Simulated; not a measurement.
**Ti2C(OH)2 MXene monolayer in a perpendicular field**

Wanted: the out-of-plane response of the Ti2C(OH)2 MXene monolayer. A positive field points along +c.

Program: an electronic-structure code. Level of theory: plane-wave DFT, PBE-D3(BJ), built-in PAW (set soft_1); PAW set soft_1, in the first sound run; inputs show where later runs differ. Results are calculated unless marked as measured.

Report form: the programs' logs are mostly left out.

## 1. Starting point

The cell holds 7 atoms: 2 H, 2 O, 2 Ti and 1 C. Its edges and angles: a = 3.100 Å, b = 3.100 Å, c = 44.203 Å, α = 90.0°, β = 90.0°, γ = 120.0°. Vacuum lies along c.

## 2. Relaxation

The starting cell is a guess, so the in-plane lattice and the atoms are relaxed first, with the slab cut off from its images along the normal.

input.yaml reads:

```yaml
crystal:
  lattice:
    - [3.10024, 0.0, 0.0]
    - [-1.55012, 2.6848865978, 0.0]
    - [0.0, 0.0, 44.2030602264]
  atoms:
    - { symbol: H, position: [0.3333333333, 0.6666666667, 0.4253099198] }
    - { symbol: O, position: [0.3333333333, 0.6666666667, 0.4474803306] }
    - { symbol: Ti, position: [0.6666666667, 0.3333333333, 0.4723260765] }
    - { symbol: C, position: [0.0, 0.0, 0.5] }
    - { symbol: Ti, position: [0.3333333333, 0.6666666667, 0.5276739235] }
    - { symbol: O, position: [0.6666666667, 0.3333333333, 0.5525196694] }
    - { symbol: H, position: [0.6666666667, 0.3333333333, 0.5746900802] }
  periodic: [true, true, false]
kpoints:
  mp_grid: { grid: [12, 12, 1] }
hamiltonian:
  xc: pbe
  dispersion: d3bj
  pseudopotentials: { kind: paw, paw: { folder: soft_1 } }
scf:
  occupations: { method: fermi_dirac, width: 0.05 }
  convergence: { dr2_threshold: 1.0e-09 }
relax:
  f_tol: 0.004
  max_steps: 90
  cell: {}
output:
  write_potential: true
  write_density: true
  volumetric_format: npy
```

Launch:

```bash
$ dft run input.yaml --threads 4 --pin off --max-ram 6144MiB --backend cpu --events-out ev --progress --plain --runs-dir out
```

The job ended after 39 s (4 threads of Arm Neoverse V1, shared host; peak memory 0.79 GiB; 2.5 min of CPU time).

The steps of the relaxation:

| step | energy less that of the first step (eV) | largest force component (eV/Å) | volume (Å³) |
| --- | --- | --- | --- |
| 1 | 0.0000 | 3.2501 | 367.94 |
| 2 | -0.4497 | 0.5976 | 355.27 |
| 3 | -0.4603 | 0.1256 | 351.62 |
| 4 | -0.4623 | 0.0313 | 353.34 |
| 5 | -0.4622 | 0.0058 | 353.67 |
| 6 | -0.4621 | 0.0021 | 353.76 |
| 7* | -0.4565 | 0.0009 | 353.76 |
| 8 | -0.4567 | 0.0005 | 353.46 |
| 9* | -0.4566 | 0.0005 | 353.46 |

Relaxation steps marked * repeat the geometry before them on a plane-wave basis chosen anew for their cell, so energy and pressure can jump there.

The run keeps the 12 symmetry operations that it works with, so distortions that break them were not tested.

| cell as run | before | after | change |
| --- | --- | --- | --- |
| a (Å) | 3.100 | 3.039 | -2.0 % |
| b (Å) | 3.100 | 3.039 | -2.0 % |

The atoms that moved most (Å, along periodic axes as changes of fractional coordinates times the final cell, across vacuum about the mean position):

```csv
atom,dx,dy,dz,length
O2,0.000,0.000,-0.097,0.097
O6,0.000,0.000,0.097,0.097
H1,0.000,0.000,-0.090,0.090
H7,0.000,0.000,0.090,0.090
Ti3,0.000,0.000,0.072,0.072
Ti5,0.000,0.000,-0.072,0.072
```

Numbers from this step:

```
energy at zero smearing : -6423.0592 eV
```

The lattice constant a goes from 3.100 to 3.039 Å.

## 3. Single point, field 0

A sawtooth potential applies the field, turning back in the middle of the vacuum. With the dipole correction the typed value is the field outside the slab. The induced dipole is small, so the SCF threshold is tight.

The cell differs from the one that the last finished run ended in (c 44.203 → 24.782 Å).

input.yaml reads:

```yaml
crystal:
  lattice:
    - [3.0386473194, 0.0, 0.0]
    - [-1.5193236597, 2.6315457717, 0.0]
    - [0.0, 0.0, 24.7821171797]
  atoms:
    - { symbol: H, position: [0.3333333333, 0.6666666667, 0.3631650974] }
    - { symbol: O, position: [0.3333333333, 0.6666666667, 0.4024046563] }
    - { symbol: Ti, position: [0.6666666667, 0.3333333333, 0.4535429129] }
    - { symbol: C, position: [0.0, 0.0, 0.5] }
    - { symbol: Ti, position: [0.3333333333, 0.6666666667, 0.5464570871] }
    - { symbol: O, position: [0.6666666667, 0.3333333333, 0.5975953437] }
    - { symbol: H, position: [0.6666666667, 0.3333333333, 0.6368349026] }
kpoints:
  mp_grid: { grid: [18, 18, 1] }
  band_path:
    path: [[0, 0, 0], [0.5, 0, 0], [0.33333333, 0.33333333, 0], [0, 0, 0]]
    npoints: 16
hamiltonian:
  xc: pbe
  dispersion: d3bj
  pseudopotentials: { kind: paw, paw: { folder: soft_1 } }
scf:
  occupations: { method: fermi_dirac, width: 0.05 }
  convergence: { dr2_threshold: 1.0e-10 }
efield:
  axis: 3
  dipole_correction: true
  ramp_position: 0.97
  ramp_width: 0.06
  amplitude: 0
output:
  dos: { projected: true, e_range: [-6, 5] }
  bader: true
  write_potential: true
  write_density: true
  volumetric_format: npy
  elf: true
```

It took 41 s on 4 threads; peak memory 0.6 GiB; 2.6 min of CPU time.

This step gave:

- energy at zero smearing: -6423.0594 eV
- work function, upper face: 1.969 eV
- dipole along the normal: -6.74e-7 e·Å

Running mean over a fixed 2.6 Å (it still follows the layers) of the planar mean; the ramp of the sawtooth is left out. Table of electron's electrostatic potential energy less the Fermi level by z:

| z (Å) | electron's electrostatic potential energy less the Fermi level (eV) |
| --- | --- |
| 3.5 | 1.96 |
| 4.0 | 1.96 |
| 4.5 | 1.95 |
| 5.0 | 1.94 |
| 5.5 | 1.91 |
| 6.0 | 1.86 |
| 6.5 | 1.77 |
| 7.0 | 1.60 |
| 7.5 | 1.24 |
| 8.0 | 0.660 |
| 8.5 | -0.247 |
| 9.0 | -1.78 |
| 9.5 | -3.62 |
| 10.0 | -6.19 |
| 10.5 | -8.28 |
| 11.0 | -9.70 |
| 11.5 | -10.3 |
| 12.0 | -10.9 |
| 12.5 | -11.2 |
| 13.0 | -10.7 |
| 13.5 | -10.1 |
| 14.0 | -9.19 |
| 14.5 | -7.47 |
| 15.0 | -5.05 |
| 15.5 | -2.74 |
| 16.0 | -1.09 |
| 16.5 | 0.269 |
| 17.0 | 0.892 |
| 17.5 | 1.45 |
| 18.0 | 1.69 |
| 18.5 | 1.81 |
| 19.0 | 1.88 |
| 19.5 | 1.92 |
| 20.0 | 1.94 |
| 20.5 | 1.96 |
| 21.0 | 1.96 |
| 21.5 | 1.97 |

The density of states has structure finer than the step of the table below, so its rows give means over 0.25 eV, whole bins alone (the curve runs from -6 to 1.42 eV). Peaks (eV: height): -5.170: 15.4, -4.460: 7.08, -3.790: 3.78, -3.570: 6.97, -3.380: 17.9, 0.010: 4.87, 0.420: 3.53.

Density of states against energy, zero at the Fermi level; means over each step:

energy (eV), density of states (states/eV a cell) and a bar:
```
    -5.75        2.6 #########
    -5.50        4.0 #############
    -5.25        8.9 ##############################
    -5.00        2.9 ##########
    -4.75        0.5 ##
    -4.50        4.0 #############
    -4.25        1.4 #####
    -4.00        1.8 ######
    -3.75        2.2 ########
    -3.50        5.5 ###################
    -3.25        2.8 #########
    -3.00        1.6 #####
    -2.75        2.3 ########
    -2.50        0.9 ###
    -2.25        0.4 #
    -2.00        0.0 
    -1.75        0.4 #
    -1.50        0.7 ##
    -1.25        0.8 ###
    -1.00        0.9 ###
    -0.75        1.1 ####
    -0.50        1.5 #####
    -0.25        1.4 #####
     0.00        2.1 #######
     0.25        2.5 #########
     0.50        2.6 #########
     0.75        2.3 ########
     1.00        2.6 #########
     1.25        2.7 #########
```

Projected DOS per atom over height of the atomic layer and energy from the Fermi level. Layers: H O Ti C Ti O H from below.

Ten even steps from '_' (0.00 states/eV) to '@' (2.94 states/eV), each cell a mean:
```
____--__--____
____::__::____
____::__::____
____::__::____
____..__..____
____::__::____
____..__..____
____..__..____
____..__..____
______________
______________
______..______
____..--..____
____..::..____
____--@@--____
____..--..____
____..::..____
____..**..____
__..______..__
__@@..__..@@__
__**______**__
__--______--__
```
Columns: height of the atomic layer (Å) from 9 to 15.8 (not evenly spaced); rows upwards: energy from the Fermi level (eV) from -5.96 to 1.42.

Electronic bands along the path, in eV, zero at the Fermi level:

```
  point  band 18  band 19  band 20  band 21  band 22  band 23  band 24  band 25
      Γ    -4.24    -2.19    -2.19    -0.27     0.01     0.09     0.09     0.21
halfway    -3.98    -3.63    -2.65    -1.00     0.67     0.87     1.04     1.37
      M    -4.69    -3.37    -2.68    -1.86     1.59     2.04     2.42     2.44
halfway    -4.53    -3.67    -3.36    -0.65     1.52     1.67     1.96     2.35
      K    -4.30    -4.30    -3.36     0.75     1.08     1.08     2.00     2.00
halfway    -4.09    -3.60    -3.15    -0.32     0.03     1.11     1.49     1.68
      Γ    -4.24    -2.19    -2.19    -0.27     0.01     0.09     0.09     0.21
```

Valence density in the ca plane at fractional y = 0.333, with atoms of Ti and O and H within 0.2 Å of it. It is the smooth field of the valence electrons, not physical close to the nuclei.

Ten steps, logarithmic in the rise over the least value, from '0' (0 e/Å³) to '9' (11 e/Å³), each cell a mean:
```
00000000000000011224653322223454310000000000
00000000000000001147986322124787542000000000
00000000000000000158997321124798652000000000
00000000000000001147885322124677531000000000
00000000000000011224553332222444210000000000
00000000000000123322223333332221100000000000
00000000000000123332223444442111000000000000
00000000000000112322233333332222100000000000
```
Columns run along c (16.0 Å, from fractional 0.15 to 0.80 of the cell), rows up along a (3.0 Å). Atoms in or near the plane, at fractional coordinates: Ti at (0.45, 0.67), O at (0.60, 0.67), H at (0.64, 0.67).

Electrostatic potential energy in the ca plane at fractional y = 0.333, with atoms of Ti and O and H within 0.2 Å of it. With pseudopotentials it is smooth inside the atoms' cores, unlike the true potential.

Ten even steps from '0' (-38 eV) to '9' (4 eV), each cell a mean:
```
99999999999999999999999986324799988877899999
99999999999999999999999972000489999610356899
99999999999999999999999961000389999400002899
99999999999999999999999973000589999621467899
99999999999999999999999987435799888888999999
99999999999999999999999999888988766899999999
99999999999999999999999999999988655799999999
99999999999999999999999998878888767899999999
```
Columns run along c (16.0 Å, from fractional 0.06 to 0.71 of the cell; values clipped at the 3rd and 97th percentile), rows up along a (3.0 Å). Atoms in or near the plane, at fractional coordinates: Ti at (0.45, 0.67), O at (0.60, 0.67), H at (0.64, 0.67).

ELF in the ca plane at fractional y = 0.333, with atoms of Ti and O and H within 0.2 Å of it. It is the smooth field of the valence electrons, not physical close to the nuclei.

Ten even steps from '0' (0.00) to '9' (0.97), each cell a mean:
```
00000012114532342114886542000011110000000000
00000000047763122127767897200011110000000000
00000000157674122137637998300011100000000000
00000000047762132127877886200011110000000000
00000123213422442113776432000011110000000000
00001246620136652210232100000011110000000000
00012356741257752220000000000011110000000000
00001246520125652111242100000011110000000000
```
Columns run along c (16.0 Å, from fractional 0.29 to 0.94 of the cell), rows up along a (3.0 Å). Atoms in or near the plane, at fractional coordinates: Ti at (0.45, 0.67), O at (0.60, 0.67), H at (0.64, 0.67).

The work function of the upper face is 1.97 eV.

## 4. Atoms held, field 0.03 V/Å

input.yaml: that of step 3 with these lines changed.

```diff
@@ -30,6 +30,4 @@
   ramp_width: 0.06
-  amplitude: 0
+  amplitude: 0.03
 output:
-  dos: { projected: true, e_range: [-6, 5] }
-  bader: true
   write_potential: true
@@ -37,2 +35 @@
   volumetric_format: npy
-  elf: true
```

Wall time 19 s (4 threads); peak memory 0.57 GiB.

The dipole is 0.0175 e·Å.

## 5. Single point, field -0.03 V/Å

input.yaml: that of step 4 with these lines changed.

```diff
@@ -30,3 +30,3 @@
   ramp_width: 0.06
-  amplitude: 0.03
+  amplitude: -0.03
 output:
```

The job ended after 19 s (4 threads; peak memory 0.57 GiB).

The dipole is -0.0176 e·Å.

## 6. Atoms held, field 0.15 V/Å

input.yaml: that of step 5 with these lines changed.

```diff
@@ -28,5 +28,5 @@
   dipole_correction: true
-  ramp_position: 0.97
-  ramp_width: 0.06
-  amplitude: -0.03
+  ramp_position: 0.9197
+  ramp_width: 0.1606
+  amplitude: 0.15
 output:
```

Elapsed: 21 s, on 4 threads; peak memory 0.57 GiB; 83 s of CPU time.

The dipole is 0.0877 e·Å.

## 7. Single point, field 0.25 V/Å

input.yaml: that of step 6 with these lines changed.

```diff
@@ -30,3 +30,3 @@
   ramp_width: 0.1606
-  amplitude: 0.15
+  amplitude: 0.25
 output:
```

It took 23 s on 4 threads; peak memory 0.57 GiB; 89 s of CPU time.

The dipole is 0.146 e·Å.

## 8. Single point, field -0.25 V/Å

input.yaml: that of step 7 with these lines changed.

```diff
@@ -30,4 +30,6 @@
   ramp_width: 0.1606
-  amplitude: 0.25
+  amplitude: -0.25
 output:
+  dos: { projected: true, e_range: [-6, 5] }
+  bader: true
   write_potential: true
@@ -35 +37,2 @@
   volumetric_format: npy
+  elf: true
```

It took 43 s on 4 threads; peak memory 0.58 GiB; 2.8 min of CPU time.

The dipole is -0.146 e·Å.

## 9. Response, atoms held

This step: plane-wave DFT, PBE-D3(BJ), built-in PAW (set soft_1); response to a field along the normal, atoms held; PAW set soft_1.

The dipoles give the slope, and the difference of two potentials shows where the field is screened.

Numbers from this step:

- equivalent conductor thickness p/(ε₀AE): 13.24 Å
- distance between the outer atoms: 6.782 Å

The dipole of the cell by applied field:

```
applied field (V/Å)  dipole of the cell (e·Å)
             -0.250                    -0.146
             -0.030                   -0.0176
              0.000                   -6.7e-7
              0.030                    0.0175
              0.150                    0.0877
              0.250                     0.146
```

Local field over the applied field, running mean. From the potentials at -0.03 and 0.03 V/Å; running mean over 2.5 Å. Local field over applied field against z:

```
z (Å)  local field over applied field
  4.5                           0.909
  5.0                           0.852
  5.5                           0.767
  6.0                           0.646
  6.5                           0.491
  7.0                           0.307
  7.5                           0.119
  8.0                         -0.0342
  8.5                          -0.131
  9.0                          -0.174
  9.5                          -0.173
 10.0                          -0.145
 10.5                          -0.106
 11.0                         -0.0748
 11.5                         -0.0511
 12.0                         -0.0323
 12.5                         -0.0230
 13.0                         -0.0412
 13.5                         -0.0593
 14.0                         -0.0879
 14.5                          -0.122
 15.0                          -0.160
 15.5                          -0.176
 16.0                          -0.163
 16.5                         -0.0948
 17.0                          0.0258
 17.5                           0.199
 18.0                           0.389
 18.5                           0.563
 19.0                           0.703
 19.5                           0.807
 20.0                           0.880
 20.5                           0.927
```

The induced electron density oscillates, so the rows of the table below give means over windows of 1 Å about each position, cut where the curve ends. Its maxima inside the range that stand out by 2 % of the span (Å: e/Å³ per V/Å): 7.4: 0.00255, 9.6: 1.8e-4, 10.5: 7.7e-4, 13.5: 0.00135, 14.7: 0.00125, 15.7: 0.00130. Its minima: 9.1: -0.00130, 10.1: -0.00125, 11.3: -0.00135, 14.3: -7.7e-4, 15.1: -1.8e-4, 17.3: -0.00255.

Electrons, planar mean, per unit field. The induced electron density by z; means over each step:

z (Å), induced electron density (e/Å³ per V/Å) and a bar from the least value:
```
        5    0.00067 ###################
        6    0.00151 ########################
        7    0.00239 ##############################
        8    0.00199 ###########################
        9   -0.00061 ###########
       10   -0.00025 #############
       11   -0.00042 ############
       12   -0.00018 ##############
       13    0.00039 #################
       14    0.00010 ###############
       15    0.00051 ##################
       16    0.00020 ################
       17   -0.00228 
       18   -0.00226 
       19   -0.00129 ######
       20   -0.00055 ###########
```

By hand: between -0.03 and 0.03 V/Å the dipole changes by 0.03510 e·Å, a slope of 0.5851 e·Å²/V. A perfect conductor of thickness t has p = ε₀AEt, so t = 180.95 × 0.5851 / 7.996 = 13.24 Å (e/ε₀ = 180.95 V·Å, A in Å²).

The induced dipole is that of a conductor 13.24 Å thick.

## 10. Relaxing in the field, field 0.1 V/Å

This step: plane-wave DFT, PBE-D3(BJ), built-in PAW (set soft_1); PAW set soft_1.

Now the atoms may follow the field. A weak field makes forces of meV/Å to tens of meV/Å, so the force tolerance is set well below the usual one.

input.yaml: that of step 8 with these lines changed.

```diff
@@ -14,6 +14,3 @@
 kpoints:
-  mp_grid: { grid: [18, 18, 1] }
-  band_path:
-    path: [[0, 0, 0], [0.5, 0, 0], [0.33333333, 0.33333333, 0], [0, 0, 0]]
-    npoints: 16
+  mp_grid: { grid: [12, 12, 1] }
 hamiltonian:
@@ -30,6 +27,7 @@
   ramp_width: 0.1606
-  amplitude: -0.25
+  amplitude: 0.1
+relax:
+  f_tol: 0.001
+  max_steps: 60
 output:
-  dos: { projected: true, e_range: [-6, 5] }
-  bader: true
   write_potential: true
@@ -37,2 +35 @@
   volumetric_format: npy
-  elf: true
```

The job ended after 15 s (4 threads; peak memory 0.5 GiB).

Hardly anything moved in the relaxation; the energy changed by under 0.2 meV an atom.

This step gave:

| Item | Value |
| --- | --- |
| energy at zero smearing | -6423.0631 eV |
| dipole along the normal | 0.05871 e·Å |

The relaxation took 4 steps and lowered the energy by 2.2e-5 eV; the largest force on the free atoms ends at 1.8e-4 eV/Å.

The dipole is 0.0587 e·Å.

## 11. Field on, atoms free, field -0.1 V/Å

The opposite sign, again from the field-free geometry; the difference of the two cancels what relaxes without a field.

input.yaml: that of step 10 with these lines changed.

```diff
@@ -27,3 +27,3 @@
   ramp_width: 0.1606
-  amplitude: 0.1
+  amplitude: -0.1
 relax:
```

Elapsed: 15 s, on 4 threads; peak memory 0.5 GiB.

No atom moved by 0.005 Å in the relaxation.

This step gave:

```
dipole along the normal : -0.05871 e·Å
```

The relaxation took 4 steps and lowered the energy by 2.2e-5 eV; the largest force on the free atoms ends at 1.8e-4 eV/Å.

The dipole is -0.0587 e·Å.

## 12. Response, atoms relaxed

This step: plane-wave DFT, PBE-D3(BJ), built-in PAW (set soft_1); response to a field along the normal, atoms relaxed; PAW set soft_1.

The same analysis on the two relaxed runs holds the ionic part too; their mesh is coarser, so small differences from the held value can come from that.

Numbers from this step:

- equivalent conductor thickness p/(ε₀AE): 13.28 Å

Table of dipole of the cell by applied field:

| applied field (V/Å) | dipole of the cell (e·Å) |
| --- | --- |
| -0.1000 | -0.0587 |
| 0.1000 | 0.0587 |

Local field over the applied field, running mean. From the potentials at -0.1 and 0.1 V/Å; running mean over 2.5 Å. Table of local field over applied field by z:

```csv
z (Å),local field over applied field
4.5,0.911
5.0,0.853
5.5,0.766
6.0,0.642
6.5,0.481
7.0,0.291
7.5,0.0973
8.0,-0.0612
8.5,-0.154
9.0,-0.247
9.5,-0.232
10.0,-0.135
10.5,-0.0482
11.0,-0.0462
11.5,-0.0134
12.0,0.00353
12.5,0.00164
13.0,0.00897
13.5,-0.0271
14.0,-0.0505
14.5,-0.0732
15.0,-0.178
15.5,-0.266
16.0,-0.212
16.5,-0.107
17.0,-0.00561
17.5,0.180
18.0,0.376
18.5,0.556
19.0,0.701
19.5,0.808
20.0,0.882
20.5,0.929
```

Electrons, planar mean, per unit field. Table of induced electron density by z:

```csv
z (Å),induced electron density (e/Å³ per V/Å)
4.5,4.1e-4
5.0,6.6e-4
5.5,0.00104
6.0,0.00155
6.5,0.00211
7.0,0.00254
7.5,0.00264
8.0,0.00223
8.5,5.5e-4
9.0,-0.00280
9.5,-0.00592
10.0,1.3e-4
10.5,0.0135
11.0,0.0147
11.5,-0.0141
12.0,-0.00446
12.5,5.4e-4
13.0,0.0120
13.5,0.00370
14.0,-0.0187
14.5,-0.0106
15.0,0.00679
15.5,0.00413
16.0,0.00144
16.5,-0.00152
17.0,-0.00250
17.5,-0.00265
18.0,-0.00238
18.5,-0.00187
19.0,-0.00131
19.5,-8.6e-4
20.0,-5.4e-4
20.5,-3.3e-4
```

The induced dipole is that of a conductor 13.28 Å thick.

[end of part 1 of 2]

[Logs are printed without paths, hosts, clocks, repeated set-up lines and the standing remarks that a program may print on its own settings, such as how far it seeks lower states.]

[Hosts, paths, dates, database ids (printed as entryN), source tags and the programs' standing remarks are cut or masked in the printed files.]

[Maps of the electrostatic potential energy from the program leave out the sawtooth potential of an applied field or a dipole correction, so their vacuum need not be flat; planar profiles and work functions include it.]

[The density of states shown here was stored with 400 of the rows of the run's finer table, so its peaks can read low, often by over a quarter, or be missed, and its means over a window can be off by a tenth or more.]
